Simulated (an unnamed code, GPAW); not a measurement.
# 1T-HfS2 under 1T-MnSeTe, AA in an electric field, part 3 of 3

Aim: the dipole that a field along the normal induces in 1T-HfS2 under 1T-MnSeTe, AA.

GPAW 26.7.0 and the unnamed code; unnamed-code plane waves; layer without images along its normal, relaxation of atoms and in-plane cell, with D3(BJ) dispersion (the session's first sound run).

So far. Step 5 (Field on): The dipole is now -0.0645 e Å, against 0.0045 in the run without a field.

**8. Field on (continued)**

Level of this step: GPAW, PAW setups; slab in vacuum (GPAW).

The electrostatic potential energy of an electron (without an applied field's), less the Fermi level, planar mean oscillates, so the rows of the table below give means over windows of 1 Å about each position, cut where the curve ends. Its maxima inside the range that stand out by 2 % of the span (Å: eV): 4.5: 5.73, 9.6: -6.55, 11.3: -6.60, 13.2: 3.77, 15.9: -3.80, 17.3: -5.98. Its minima: 9.0: -14.0, 10.5: -17.8, 11.9: -14.4, 15.0: -19.8, 16.7: -9.92, 18.1: -17.1.

Table of electrostatic potential energy of an electron (without an applied field's), less the Fermi level, planar mean by z; means over each step:

```csv
z (Å),"electrostatic potential energy of an electron (without an applied field's), less the Fermi level, planar mean (eV)"
0,5.51
1,5.73
2,5.73
3,5.73
4,5.73
5,5.73
6,5.73
7,5.62
8,3.19
9,-9.74
10,-11.7
11,-10.7
12,-9.58
13,2.68
14,-0.652
15,-15.7
16,-5.73
17,-8.02
18,-12.6
19,0.830
20,4.35
21,4.54
22,4.55
23,4.55
24,4.55
25,4.55
26,4.55
```

The dipole is now 0.0742 e Å, against 0.0045 in the run without a field.

**9. In a field**

Input file run.py:

```python
import json
import numpy as np
from ase import Atoms
from gpaw import GPAW, PW
from gpaw.external import ConstantElectricField

slab = Atoms(
    ['S', 'Hf', 'S', 'Te', 'Mn', 'Se'],
    positions=[
        [1.81128, 1.04574, 9.00000],
        [0.00000, -0.00000, 10.44889],
        [0.00000, 2.09149, 11.91372],
        [1.81128, 1.04574, 14.98475],
        [-0.00000, 0.00000, 16.70256],
        [0.00000, 2.09149, 18.05418]],
    cell=[[3.62256, 0.0, -0.0], [-1.81128, 3.13723, 0.0], [-0.0, 0.0, 27.0542]],
    pbc=[True, True, False],
    magmoms=[0.0, 0.0, 0.0, 0.0, 4.0, 0.0])

slab.calc = GPAW(mode=PW(400), xc='PBE', kpts={'size': (9, 9, 1), 'gamma': True},
                 occupations={'name': 'fermi-dirac', 'width': 0.05}, nbands='140%',
                 convergence={'density': 1e-05}, maxiter=200,
                 poissonsolver={'dipolelayer': 'xy'},
                 external=ConstantElectricField(0.2, [0, 0, 1]),
                 symmetry={'tolerance': 1e-3}, txt='slab.txt')
result = {}
energy = slab.get_potential_energy()
fermi = slab.calc.get_fermi_level()
v = slab.calc.get_electrostatic_potential().mean((0, 1)) - fermi
n = slab.calc.get_pseudo_density().mean((0, 1))
L = slab.cell[2, 2]
z = np.arange(len(v)) * L / len(v)
low, high = slab.positions[:, 2].min(), slab.positions[:, 2].max()
below, above = np.interp([low - 6.8, high + 6.8], z, v)
slopes = [np.interp(x, z, np.gradient(v, z)) for x in (low - 6.8, high + 6.8)]
eps = np.array([[slab.calc.get_eigenvalues(k, s) for k in range(len(slab.calc.get_ibz_k_points()))]
                for s in range(slab.calc.get_number_of_spins())]) - fermi
top, bottom = eps[eps < 0].max(), eps[eps > 0].min()
dipole = slab.get_dipole_moment()[2]
print(f'energy {energy:.4f} eV, Fermi level {fermi:.4f} eV, dipole {dipole:.5f} e A')
print(f'potential 6.8 A off the faces, from the Fermi level: lower {below:.4f} eV, upper {above:.4f} eV')
print(f'slope of the potential there: lower {slopes[0]:.5f}, upper {slopes[1]:.5f} eV/A')
print(f'nearest levels on the mesh: {top:.4f} and {bottom:.4f} eV')
print('magnetic moment', round(slab.get_magnetic_moment(), 3))
result.update(energy=energy, fermi=fermi, dipole=dipole, below=below, above=above, slopes=slopes, edges=[top, bottom],
              z=z.tolist(), v=v.tolist(), n=n.tolist(), positions=slab.positions.tolist(),
              forces=slab.get_forces(apply_constraint=False).tolist(), moments=slab.get_magnetic_moments().tolist())
json.dump(result, open('result.json', 'w'))
```

Launch:

```bash
$ OMP_NUM_THREADS=1 OPENBLAS_NUM_THREADS=1 python run.py
```

The program printed:

```text
energy -37.7379 eV, Fermi level 0.0327 eV, dipole 0.14352 e A
potential 6.8 A off the faces, from the Fermi level: lower 6.2705 eV, upper 3.9855 eV
slope of the potential there: lower 0.00005, upper -0.00005 eV/A
nearest levels on the mesh: -0.1076 and 0.0026 eV
magnetic moment 2.903
```

The dipole is now 0.144 e Å, against 0.0045 in the run without a field.

**10. In a field**

run.py: that of step 9 with these lines changed.

```diff
@@ -23,3 +23,3 @@
                  poissonsolver={'dipolelayer': 'xy'},
-                 external=ConstantElectricField(0.2, [0, 0, 1]),
+                 external=ConstantElectricField(0.3, [0, 0, 1]),
                  symmetry={'tolerance': 1e-3}, txt='slab.txt')
```

The program printed:

```text
energy -37.7557 eV, Fermi level 0.0390 eV, dipole 0.21282 e A
potential 6.8 A off the faces, from the Fermi level: lower 6.8126 eV, upper 3.4241 eV
slope of the potential there: lower 0.00004, upper -0.00005 eV/A
nearest levels on the mesh: -0.1015 and 0.0035 eV
magnetic moment 2.902
```

The dipole is now 0.213 e Å, against 0.0045 in the run without a field.

**11. The series**

The members are put on one axis.

This step: induced dipole against applied field (GPAW 26.7.0).

Table of dipole along the normal by field:

| field (V/Å) | dipole along the normal (e·Å) |
| --- | --- |
| -0.200 | -0.134 |
| -0.100 | -0.0645 |
| -0.050 | -0.0298 |
| 0.000 | 0.00447 |
| 0.050 | 0.0395 |
| 0.100 | 0.0742 |
| 0.200 | 0.144 |
| 0.300 | 0.213 |

**12. Outcome**

| Quantity | Value |
| --- | --- |
| work function, upper and lower face | 5.113 and 5.190 eV |
| dipole along the normal | 0.00447 e Å |
| induced dipole per field | 0.693 e Å per V/Å |
| out-of-plane polarisability per area, α/(ε0 A) | 11.0 Å |

**Reading.** The field induces 0.693 e Å per V/Å, a polarisable thickness α/(ε0 A) of 11.0 Å beside 9.05 Å between the outermost nuclei. A perfect conductor would give the distance between its two image planes; a dielectric of thickness t gives t(1 - 1/ε). The two faces differ by 0.077 eV, the step that the slab's dipole makes (e p/(ε0 A) gives 0.071 eV), so the dipole layer is needed. The induced dipole is linear in the field over this range. The layers' spacing was relaxed with a D3(BJ) dispersion term, which the later single points do not need. At this geometry GPAW leaves forces of up to 0.58 eV/Å on free atoms, so it isn't GPAW's own minimum, and dipole and steps would shift on relaxing there. The two layers were forced onto one 1×1 cell, so each is strained from its own lattice constant, in some pairs by much; the numbers describe this forced stack. One magnetic start was tried; another order may lie lower. The layer's cell and atoms come from the relaxation; spin-orbit coupling and temperature are left out.

[Logs are printed without paths, hosts, clocks, repeated set-up lines and the standing remarks that a program may print on its own settings, such as how far it seeks lower states.]

[Hosts, paths, dates, database ids (printed as entryN), source tags and the programs' standing remarks are cut or masked in the printed files.]
